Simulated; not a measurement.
Entries from a set of simulations; values are calculated unless marked as measured.

### 1T-VBrI monolayer in a perpendicular field

The cell holds 3 atoms: 1 I, 1 V and 1 Br. Cell: a = 3.918 Å, b = 3.918 Å, c = 21.042 Å, α = 90.0°, β = 90.0°, γ = 120.0°. Vacuum lies along c.

```
method                                     : plane-wave DFT, PBE-D3(BJ), built-in PAW (and 1 further level or step)
program                                    : unnamed code
settings of one run                        : cutoff 420 eV, 12×12×1 k-mesh, smearing width 0.02585 eV, collinear spin, 1 layers, stack 1T-VBrI monolayer, starting moments -0.03 2.55 -0.01 μB
cost                                       : 4 runs, 4.5 min in all on 2 threads of Intel Xeon Platinum 8488C (Sapphire Rapids), shared host (the runs of this entry)
notes                                      : The run is spin-polarised, with a total moment of 3.00 μB a cell (absolute 3.18). The program’s warnings: stability check not made and xc potential rough in thin density. Semilocal functionals give gaps that are too small, and excitons are not included. Spin-orbit coupling is left out, which matters for the bands of elements this heavy.
gap without field                          : 1.23 eV
ionisation energy, upper face              : 4.66 eV
electron affinity, upper face              : 3.43 eV
step between the vacuum levels             : 0.370 eV
equivalent conductor thickness, atoms held : 4.89 Å
```

The induced dipole equals that of a perfect conductor 4.89 Å thick, while the outer atoms lie 3.04 Å apart; an out-of-plane ε follows only once a thickness t is chosen, by 1 − 1/ε = 4.89 Å / t. The two faces differ: the vacuum level above lies 0.37 eV higher than the one below.

[Logs are printed without paths, hosts, clocks, repeated set-up lines and the standing remarks that a program may print on its own settings, such as how far it seeks lower states.]

[Hosts, paths, dates, database ids (printed as entryN), source tags and the programs' standing remarks are cut or masked in the printed files.]

[Maps of the electrostatic potential energy from the program leave out the sawtooth potential of an applied field or a dipole correction, so their vacuum need not be flat; planar profiles and work functions include it.]
